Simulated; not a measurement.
## Li4HfSc (built on the sites of a database entry of ScCu4Sn): from the cell to its phonons

The cell of Li4HfSc (built on the sites of a database entry of ScCu4Sn) is at rest. What are its phonons? After the zone centre comes a 2×2×2 q mesh on a 8×8×8 k mesh.

Method: DFT PBE, scalar-relativistic, plane waves, norm-conserving pseudopotentials.

The structure was built from a prototype and need not be the compound's stable phase.

## Step 1: Starting point

Symmetry: F-43m, No. 216, cubic system. The conventional cell has a = 7.706 Å, b = 7.706 Å, c = 7.706 Å, α = 90.00°, β = 90.00°, γ = 90.00°. Sc has 12 Li at 3.20 Å and 4 Hf at 3.34 Å nearest. Nearest to Li lie 6 Li at 2.71 to 2.74 Å and 3 Hf at 3.19 Å and 3 Sc at 3.20 Å. Nearest to Hf lie 12 Li at 3.19 Å and 4 Sc at 3.34 Å. Farther neighbours are not listed.

Coordinates:

```cif
data_structure
_symmetry_space_group_name_H-M 'P 1'
_symmetry_Int_Tables_number 1
_cell_length_a 5.4488
_cell_length_b 5.4488
_cell_length_c 5.4488
_cell_angle_alpha 60.000
_cell_angle_beta 60.000
_cell_angle_gamma 60.000
_cell_volume 114.39
loop_
_atom_site_label
_atom_site_type_symbol
_atom_site_fract_x
_atom_site_fract_y
_atom_site_fract_z
_atom_site_occupancy
Sc1 Sc 0.00000 0.00000 0.00000 1
Li2 Li 0.37567 0.37567 0.37567 1
Li3 Li 0.87298 0.37567 0.37567 1
Li4 Li 0.37567 0.37567 0.87298 1
Li5 Li 0.37567 0.87298 0.37567 1
Hf6 Hf 0.75000 0.75000 0.75000 1
```

## Step 2: Zone-centre response

The cell comes from relaxations at this level that are not shown. The zone centre comes first: it holds the modes that light can see, as far as symmetry allows. No field response is asked, since the mesh shows no gap.

Contents of input.yaml:

```yaml
crystal:
  lattice:
    - [0.0, 3.8528861493, 3.8528861493]
    - [3.8528861493, 0.0, 3.8528861493]
    - [3.8528861493, 3.8528861493, 0.0]
  atoms:
    - { symbol: Sc, position: [0.0, 0.0, 0.0] }
    - { symbol: Li, position: [0.3756749818, 0.3756749818, 0.3756749818] }
    - { symbol: Li, position: [0.8729750546, 0.3756749818, 0.3756749818] }
    - { symbol: Li, position: [0.3756749818, 0.3756749818, 0.8729750546] }
    - { symbol: Li, position: [0.3756749818, 0.8729750546, 0.3756749818] }
    - { symbol: Hf, position: [0.75, 0.75, 0.75] }
kpoints:
  mp_grid: { grid: [8, 8, 8] }
hamiltonian:
  xc: pbe
  pseudopotentials: { kind: nc }
scf:
  occupations: { method: methfessel_paxton, width: 0.2 }
output:
  eigenvalues: true
phonons:
  method: dfpt
```

Started as:

```console
dft run input.yaml --threads 8 --pin off --max-ram 14336MiB --backend cpu --events-out ev --progress --plain --runs-dir out
```

Numbers of over 12 decimals in the logs are rounded to 6 here.

The program printed:

```text
Engine: dft, x86_64-unknown-linux-gnu
Pseudopotentials: kind: nc
Pseudopotential: Sc, nc, valence charge 11, recommended cutoff 1061.244064 eV (normal), Sc.nc.paw (PseudoDojo's, or run here from an input of PseudoDojo's: the run reads no file of this project's for it)
Pseudopotential: Li, nc, valence charge 3, recommended cutoff 1034.032677 eV (normal), Li.nc.paw
Pseudopotential: Hf, nc, valence charge 26, recommended cutoff 1143 eV (normal), Hf.nc.paw
Functional definition: PBE
  parameter kappa = 0.804
  parameter beta = 0.066725
  exchange = pbe_x(kappa = kappa, mu = beta*pi^2/3)
  correlation = pbe_c(beta = beta)
Crystal: 6 atoms, lattice volume = 114.390 Å³
Basis set: ecut = 1143 eV, 9985 PW (Γ), exchange–correlation on 128×128×128 points (8 copies of the dense FFT grid, shifted against one another)
Bands: 31, of which v1, the nominal top of the filled ones, is band 25 counted from 1 (24 counted from 0)
Symmetry: 24 space group operations
k-points: 150 of 512 (irreducible under 2 space group operations, time reversal used)
Non-local potential: Sc, projectors of the file, l = 0: 2, l = 1: 2, l = 2: 2
Non-local potential: Li, projectors of the file, l = 0: 2, l = 1: 2
Non-local potential: Hf, projectors of the file, l = 0: 2, l = 1: 2, l = 2: 2, l = 3: 2
Initial density: superposition of atomic densities (chi_scale 0.1, normalization cell, long waves kept (reshape's long-wave potential 0.00 eV rms))
Initial wavefunctions: pseudopotential atomic-orbital guess
Functional: x = pbe(κ = 0.804, μ = 0.219515), c = pbe(β = 0.066725)
SCF iter   1: F=—  HF=-9344.194219 eV  |F-HF|=—  |Δ(HF+E_count)|=         —  Δρ=4.44e-2  dr2=7.13e0  ethr=3.10e-3  ⟨swp⟩=6.1  Hψ=19066  notcnv=0
preconditioner: auto → Kerker (q_TF=auto, 2.369 Å⁻¹)  [metal: Δε(μ)=0.110 eV  Ē_g=7.980 eV  σ=0.200 eV  W_gap=0.45  n_scr=26 (ndim 8)  ℏωp=17.4 eV  f_vac=0.000  D(μ)=3.25/eV (n_scr^D=14)]
SCF iter   2: F=—  HF=-9342.829881 eV  |F-HF|=—  |Δ(HF+E_count)|=    1.36e0  S|Δr|=    0.00e0  Δρ=2.17e-2  dr2=1.77e0  ethr=3.10e-3  ⟨swp⟩=4.0  Hψ=10304  notcnv=0  defer=11
SCF iter   3: F=—  HF=-9342.457082 eV  |F-HF|=—  |Δ(HF+E_count)|=   3.73e-1  S|Δr|=    0.00e0  Δρ=5.74e-3  dr2=8.81e-2  ethr=3.10e-3  ⟨swp⟩=3.7  Hψ=7486  notcnv=0  defer=11
SCF iter   4: F=—  HF=-9342.447434 eV  |F-HF|=—  |Δ(HF+E_count)|=   9.65e-3  S|Δr|=    0.00e0  Δρ=3.28e-3  dr2=1.22e-2  ethr=1.80e-4  ⟨swp⟩=1.9  Hψ=6697  notcnv=0  defer=11
SCF iter   5: F=—  HF=-9342.446192 eV  |F-HF|=—  |Δ(HF+E_count)|=   1.24e-3  S|Δr|=    0.00e0  Δρ=1.30e-3  dr2=2.90e-3  ethr=2.50e-5  ⟨swp⟩=2.5  Hψ=7367  notcnv=0  defer=4
SCF iter   6: F=—  HF=-9342.445743 eV  |F-HF|=—  |Δ(HF+E_count)|=   4.48e-4  S|Δr|=    0.00e0  Δρ=3.33e-4  dr2=2.58e-4  ethr=5.91e-6  ⟨swp⟩=2.1  Hψ=5838  notcnv=0  defer=4
SCF iter   7: F=—  HF=-9342.445711 eV  |F-HF|=—  |Δ(HF+E_count)|=   3.28e-5  S|Δr|=    0.00e0  Δρ=1.40e-4  dr2=3.93e-5  ethr=5.26e-7  ⟨swp⟩=2.4  Hψ=7771  notcnv=0  defer=4
SCF iter   8: F=—  HF=-9342.445692 eV  |F-HF|=—  |Δ(HF+E_count)|=   1.86e-5  S|Δr|=    0.00e0  Δρ=3.97e-5  dr2=2.10e-6  ethr=8.03e-8  ⟨swp⟩=2.2  Hψ=6533  notcnv=0  defer=4
SCF iter   9: F=—  HF=-9342.445028 eV  |F-HF|=—  |Δ(HF+E_count)|=   6.64e-4  S|Δr|=    0.00e0  Δρ=1.77e-5  dr2=6.16e-7  ethr=4.29e-9  ⟨swp⟩=1.9  Hψ=6920  notcnv=0  defer=4
SCF iter  10: F=—  HF=-9342.445028 eV  |F-HF|=—  |Δ(HF+E_count)|=   1.23e-7  S|Δr|=    0.00e0  Δρ=2.28e-6  dr2=3.21e-9  ethr=1.26e-9  ⟨swp⟩=2.1  Hψ=5668  notcnv=0  defer=4
SCF iter  11: F=—  HF=-9342.445028 eV  |F-HF|=—  |Δ(HF+E_count)|=  3.44e-10  S|Δr|=    0.00e0  Δρ=4.43e-7  dr2=1.40e-10  ethr=6.55e-12  ⟨swp⟩=2.3  Hψ=8817  notcnv=0  defer=4
SCF iter  12: F=-9342.445028 eV  HF=-9342.445028 eV  |F-HF|=1.09e-11  |Δ(HF+E_count)|=  1.46e-11  S|Δr|=    0.00e0  Δρ=1.05e-7  dr2=7.17e-12  ethr=1.00e-12  ⟨swp⟩=7.3  Hψ=29995  notcnv=0
SCF 1 converged in 12 iterations: F = -9342.445028 eV  dr2 = 7.17e-12
DFPT response loops at Γ: preconditioner auto → Kerker (q_TF=auto, 2.369 Å⁻¹) (partly filled bands, converged f_vac=0.000); β = 1.00, the filter's whole step (`scf.mixing.beta` (0.50) is not read by the response loops under this deck's `scf.mixing.preconditioner`; to damp them name `kerker` or `kerker_dos`, under which they read `scf.mixing.beta`, and type it under 1.00, their step now; both keys bind the ground state too); Broyden in place of MSR1
SCF converged after 12 iterations
Stability not checked: this state was not tested for a lower state beside it, because cold or Methfessel-Paxton smearing, or corrected tetrahedra, fill the levels in a way that the test cannot read (fill_not_monotonic; see scf.lower_state_search)
Free energy (F): -9342.445028 eV
Harris-Foulkes:  -9342.445028 eV  (|F-HF|=1.09e-11)
Internal energy: -9342.474765 eV  (E = F + TS)
E sigma→0 (E₀):  -9342.452462 eV
Entropy (-TS):   0.029738 eV (4.956 meV/atom)
Fermi energy:    6.926922 eV
Step filling:    the computed levels leave a gap of 0.0000 eV = 0.0 smearing widths at the electron count; against every level under it full and every level over it empty, smearing changes F+E_penalty+E_count by +11.845 meV and its σ→0 estimate by +4.411 meV
--- Per-component energies (eV) ---
  E_band       = -801.783030
  E_kinetic    = 4854.876484
  E_local      = -9797.414421  (includes V_loc(G=0)·N_el)
  E_nonlocal   = -1767.203353
  E_hartree    = 3541.251951
  E_xc         = -1426.844996
  E_vxc        = -1174.545511  (∫ρ·V_xc dr)
  E_ewald      = -4747.140429
  E_smearing   = 0.029738  (= −TS)
  E_closure    = 0.000000  (closes the sum)
  Σ components = -9342.445028   (vs F -9342.445028, Δ=0.00e0)
--- Band table (eV; the first three rows and the last of 150) ---
  k-point 0: bands = [... 21 lower, 6.3431, 6.5413, 6.5413, 6.5413, 7.0384, 7.0384, 7.0384, 7.6643, ... 2 higher]
  k-point 1: bands = [... 21 lower, 6.3475, 6.3475, 6.5861, 6.5861, 6.7803, 7.0680, 7.0680, 7.9977, ... 2 higher]
  k-point 2: bands = [... 21 lower, 6.3196, 6.3196, 6.6063, 6.7686, 6.7686, 7.1288, 7.1288, 8.2418, ... 2 higher]
  k-point 149: bands = [... 21 lower, 6.2704, 6.2704, 6.7500, 7.0670, 7.0670, 7.3095, 7.3095, 7.4468, ... 2 higher]
--- Phonons (Γ-DFPT): 3 representative perturbations + reference, on 150 of 512 k-points (Σ response iterations 12) ---
  k mesh reduced under 2 symmetry operations, with k and −k counted as one. Each operation leaves every solved perturbation unchanged. A smaller set is not used because it would not reduce the number of displacements times k-points to solve
  ASR residual: 4.105e-4 → 0.000e0 eV/Å²; symmetrization residual: 3.234e-5 eV/Å²
  ASR residual per site (eV/Å²): 4.11e-4 4.80e-5 4.80e-5 4.80e-5 4.80e-5 2.34e-4
  Γ frequencies (cm⁻¹): 0.00 0.00 0.00 110.78 110.78 110.78 169.97 169.97 169.97 229.42 229.42 229.42 326.94 326.94 376.72 376.72 376.72 491.45
  non-analytic LO–TO correction: not included (Born effective charges unavailable; polar crystals: no LO–TO splitting at Γ)
```

Run time: 96 s. Hardware: 8 threads of AMD EPYC 7R13 (Zen 3), shared host; peak memory 6.2 GiB.

Numbers from this step:

```
volume per atom                                         : 19.07 Å³
gap on the k-mesh                                       : 0 eV
sum-rule residual before enforcement                    : 4.11e-4 eV/Å²
point group                                             : -43m
highest optical mode at the zone centre (no LO-TO term) : 491.4 cm⁻¹
lowest optical zone-centre mode                         : 110.8 cm⁻¹
```

Patterns of degenerate modes are one choice out of their space. The modes at Γ (shares of kinetic energy by element, %):

| mode | frequency (cm⁻¹) | symmetry | Sc % | Li % | Hf % |
| --- | --- | --- | --- | --- | --- |
| 1 | 0.0 | acoustic | 18 | 11 | 71 |
| 2 | 0.0 | acoustic | 18 | 11 | 71 |
| 3 | 0.0 | acoustic | 18 | 11 | 71 |
| 4 | 110.8 | T2 | 58 | 14 | 28 |
| 5 | 110.8 | T2 | 58 | 14 | 28 |
| 6 | 110.8 | T2 | 58 | 14 | 28 |
| 7 | 170.0 | T2 | 22 | 77 | 1 |
| 8 | 170.0 | T2 | 22 | 77 | 1 |
| 9 | 170.0 | T2 | 22 | 77 | 1 |
| 10 | 229.4 | T1 | 0 | 100 | 0 |
| 11 | 229.4 | T1 | 0 | 100 | 0 |
| 12 | 229.4 | T1 | 0 | 100 | 0 |
| 13 | 326.9 | E | 0 | 100 | 0 |
| 14 | 326.9 | E | 0 | 100 | 0 |
| 15 | 376.7 | T2 | 2 | 97 | 0 |
| 16 | 376.7 | T2 | 2 | 97 | 0 |
| 17 | 376.7 | T2 | 2 | 97 | 0 |
| 18 | 491.4 | A1 | 0 | 100 | 0 |

Displacements in mode 5 (110.8 cm⁻¹), the largest set to 1:
```
Sc1  0.75  1.00 -0.99
Li2  0.47  0.61 -0.49
Li3  0.47  0.50 -0.61
Li4  0.62  0.76 -0.76
Li5  0.32  0.65 -0.64
Hf6 -0.26 -0.35  0.35
```

Displacements in mode 18 (491.4 cm⁻¹), the largest set to 1:
```
Sc1  0.00  0.00  0.00
Li2  1.00  1.00  1.00
Li3  1.00 -1.00 -1.00
Li4 -1.00 -1.00  1.00
Li5 -1.00  1.00 -1.00
Hf6  0.00  0.00  0.00
```

Before it was imposed, the acoustic sum rule was missed by 4.1e-4 eV/Å². Small misses are needed for a sound result but don't prove that mesh and cutoff are converged. The lowest optical mode is real, 111 cm⁻¹.

## Step 3: The dispersion

Stability and thermal properties need the whole zone. Linear response on a 2×2×2 q mesh gives force constants as far as a supercell of that size would.

input.yaml: that of step 2 with these lines changed.

```diff
@@ -23 +23,8 @@
   method: dfpt
+  qmesh: [2, 2, 2]
+  temperatures: { t_max: 1000, t_step: 50 }
+  qpath:
+    path:
+      - [[0.0, 0.0, 0.0], [-0.5, -0.5, 0.0], [-0.375, -0.375, 0.25]]
+      - [[-0.375, 0.0, 0.375], [0.0, 0.0, 0.0], [0.0, 0.0, 0.5], [-0.5, -0.25, 0.25], [-0.5, -0.5, 0.0]]
+    npoints: 10
```

The program printed:

```text
[...]
Crystal: 6 atoms, lattice volume = 114.390 Å³
Basis set: ecut = 1143 eV, 9985 PW (Γ), exchange–correlation on 128×128×128 points (8 copies of the dense FFT grid, shifted against one another)
Bands: 31, of which v1, the nominal top of the filled ones, is band 25 counted from 1 (24 counted from 0)
Symmetry: 24 space group operations
k-points: 29 of 512 (time reversal used)
[...]
SCF iter   1: F=—  HF=-9344.194280 eV  |F-HF|=—  |Δ(HF+E_count)|=         —  Δρ=4.44e-2  dr2=7.13e0  ethr=3.10e-3  ⟨swp⟩=6.3  Hψ=3732  notcnv=0
[...]
SCF iter  12: F=-9342.445028 eV  HF=-9342.445028 eV  |F-HF|=3.64e-12  |Δ(HF+E_count)|=  3.64e-12  S|Δr|=    0.00e0  Δρ=1.20e-7  dr2=9.70e-12  ethr=1.00e-12  ⟨swp⟩=7.0  Hψ=6016  notcnv=0
SCF 1 converged in 12 iterations: F = -9342.445028 eV  dr2 = 9.70e-12
phonons: the bands overlap, so this run is a metal and interpolates without the dipole-dipole term. If the crystal is really an insulator or semiconductor, its LO-TO splitting is missing
NSCF: frozen V_eff on 29 k-points
[...]
DFPT response loops at q = (0, 0, 0) (fractional): preconditioner auto → Kerker (q_TF=auto, 2.369 Å⁻¹) (partly filled bands, converged f_vac=0.000); β = 1.00, the filter's whole step (`scf.mixing.beta` (0.50) is not read by the response loops under this deck's `scf.mixing.preconditioner`; to damp them name `kerker` or `kerker_dos`, under which they read `scf.mixing.beta`, and type it under 1.00, their step now; both keys bind the ground state too); Broyden in place of MSR1
[...]
SCF converged after 12 iterations
[...]
Free energy (F): -9342.445028 eV
[...]
Internal energy: -9342.474765 eV  (E = F + TS)
E sigma→0 (E₀):  -9342.452462 eV
Entropy (-TS):   0.029738 eV (4.956 meV/atom)
Fermi energy:    6.926922 eV
[...]
--- Band table (eV; the first three rows and the last of 29) ---
  k-point 0: bands = [... 21 lower, 6.3431, 6.5413, 6.5413, 6.5413, 7.0384, 7.0384, 7.0384, 7.6643, ... 2 higher]
  k-point 1: bands = [... 21 lower, 6.3475, 6.3475, 6.5861, 6.5861, 6.7803, 7.0680, 7.0680, 7.9977, ... 2 higher]
  k-point 2: bands = [... 21 lower, 6.3196, 6.3196, 6.6063, 6.7686, 6.7686, 7.1288, 7.1288, 8.2418, ... 2 higher]
  k-point 28: bands = [... 21 lower, 5.0961, 5.1441, 7.0078, 7.0695, 7.1887, 7.2580, 8.0753, 8.1381, ... 2 higher]
--- Phonons (Γ-DFPT): 3 representative perturbations + reference (Σ response iterations 10) ---
  ASR residual: 4.958e-4 → 0.000e0 eV/Å²; symmetrization residual: 1.125e-5 eV/Å²
  ASR residual per site (eV/Å²): 4.96e-4 2.04e-5 2.04e-5 2.04e-5 2.04e-5 1.94e-4
[...]
--- Phonons (arbitrary-q DFPT): 3 irreducible q on the 2×2×2 mesh ---
  q = [0.0000, 0.0000, 0.0000] (star 1, of the zone-centre solve; hermiticity 8.06e-6, symmetrization 2.74e-14): -0.00 -0.00 0.00 110.77 110.77 110.77 169.97 169.97 169.97 229.42 229.42 229.42 326.94 326.94 376.72 376.72 376.72 491.45
  q = [0.0000, 0.0000, -0.5000] (star 4, 5 solved perturbations in 860 linear systems a pass and spin channel, the states on 260 of 512 k-point pairs; hermiticity 1.16e-6, symmetrization 3.42e-12, the responses' own estimated error 2.0e-5 eV/Å²): -12.56 44.06 44.06 97.74 97.74 117.46 165.63 165.63 225.65 298.89 298.89 302.55 302.55 333.51 336.98 360.39 360.39 458.80
[...]
sum rule: each row above includes the acoustic sum rule's correction from the zone centre's row sums; it moved no ω² by more than (1.73 cm⁻¹)²
  mesh force constants: q→R imaginary residual 2.12e-17; ASR residual 4.958e-4 → 0.000e0 eV/Å²; symmetrization residual 2.665e-15 eV/Å²
  interpolated dispersion: 62 rows × 18 modes
  density of states and harmonic sums: on the 14×14×14 q-mesh, interpolated from the force constants of a 2×2×2 supercell (no non-analytic term)
  largest difference from the sums on the solved wave vectors: F 2.35e-1 eV, S 3.10e-4 and C_V 7.52e-5 eV/K
  zero-point energy: 0.252105 eV/cell   skipped modes (ω ≤ 0): 4, of them read as no rigid motion or as one in doubt: 1 (1.458e-3 modes/cell left out, lowest -12.56 cm⁻¹)   left out of the sums: 1.42e-4 of the cell's modes: C_V's classical limit lies that fraction below 3 k_B per atom; for a crystal, a wire or a layer, F and S can be off by more, and a phonons.interpolated_qmesh denser along its periods is the remedy for the sampling
```

It took 5.4 min on 8 threads; peak memory 7.3 GiB; 41 min of CPU time.

This step gave:

```
sum-rule residual before enforcement                    : 4.96e-4 eV/Å²
lowest frequency on the path                            : -12.56 cm⁻¹
highest frequency on the path or at a solved wavevector : 491.5 cm⁻¹
lowest mode on the q mesh (acoustic modes at Γ apart)   : -12.56 cm⁻¹
```

Frequencies (cm⁻¹) solved at each irreducible wavevector; negative means imaginary. Frequencies by wavevector, by row:

| q in reciprocal lattice units | star | mode 1 | mode 2 | mode 3 | mode 4 | mode 16 | mode 17 | mode 18 |
| --- | --- | --- | --- | --- | --- | --- | --- | --- |
| 0 0 0 | 1 | 0 | 0 | 0 | 110.8 | 376.7 | 376.7 | 491.4 |
| 0 0 -0.5 | 4 | -12.6 | 44.1 | 44.1 | 97.7 | 360.4 | 360.4 | 458.8 |
| 0 -0.5 -0.5 | 3 | 47.1 | 57 | 57 | 108.9 | 323.7 | 411.8 | 416.1 |

Interpolated from a 2×2×2 q mesh. The phonon branches at the labelled points (cm⁻¹):

| point | branch 1 | branch 2 | branch 3 | branch 4 | branch 15 | branch 16 | branch 17 | branch 18 |
| --- | --- | --- | --- | --- | --- | --- | --- | --- |
| Γ | 0 | 0 | 0 | 111 | 377 | 377 | 377 | 492 |
| halfway | 42 | 42 | 47 | 104 | 358 | 358 | 384 | 470 |
| X | 47 | 57 | 57 | 109 | 323 | 324 | 412 | 416 |
| halfway | 46 | 54 | 57 | 108 | 331 | 334 | 409 | 418 |
| U | 45 | 47 | 55 | 105 | 339 | 344 | 396 | 426 |
| jump to K | 45 | 47 | 55 | 105 | 339 | 344 | 396 | 426 |
| halfway | 37 | 38 | 45 | 100 | 360 | 365 | 376 | 469 |
| Γ | 0 | 0 | 0 | 111 | 377 | 377 | 377 | 492 |
| halfway | 31 | 31 | 42 | 104 | 368 | 368 | 373 | 477 |
| L | -13 | 44 | 44 | 98 | 337 | 360 | 360 | 459 |
| halfway | 30 | 48 | 50 | 100 | 347 | 350 | 376 | 445 |
| W | 48 | 48 | 51 | 103 | 347 | 349 | 408 | 414 |
| halfway | 46 | 54 | 54 | 106 | 338 | 339 | 410 | 415 |
| X | 47 | 57 | 57 | 109 | 323 | 324 | 412 | 416 |

Tetrahedra on a 14×14×14 mesh, mean over bins of 5 cm-1. Interpolated from a 2×2×2 q mesh. Phonon density of states against wavenumber; read off at these points:

| wavenumber (cm⁻¹) | phonon density of states (1/cm⁻¹/cell) |
| --- | --- |
| -12 | 0 |
| 2 | 6.4e-4 |
| 22 | 0.0137 |
| 38 | 0.0723 |
| 48 | 0.199 |
| 58 | 0.0126 |
| 72 | 0 |
| 92 | 0 |
| 102 | 0.238 |
| 108 | 0.109 |
| 128 | 0 |
| 142 | 0 |
| 162 | 0 |
| 172 | 0.0634 |
| 178 | 0.0538 |
| 198 | 0.0298 |
| 212 | 0.0228 |
| 232 | 0.0473 |
| 248 | 0.0465 |
| 268 | 0.0614 |
| 282 | 0.0444 |
| 302 | 0.0515 |
| 318 | 0.0637 |
| 328 | 0.0859 |
| 338 | 0.0355 |
| 348 | 0.102 |
| 352 | 0.0725 |
| 372 | 0.0368 |
| 388 | 0.0243 |
| 408 | 0.00459 |
| 422 | 0.0110 |
| 442 | 0.0184 |
| 458 | 0.0226 |
| 478 | 0.00822 |
| 492 | 3.0e-4 |

[end of part 1 of 2]

[Logs are printed without paths, hosts, clocks, repeated set-up lines and the standing remarks that a program may print on its own settings, such as how far it seeks lower states.]

[Hosts, paths, dates, database ids (printed as entryN), source tags and the programs' standing remarks are cut or masked in the printed files.]
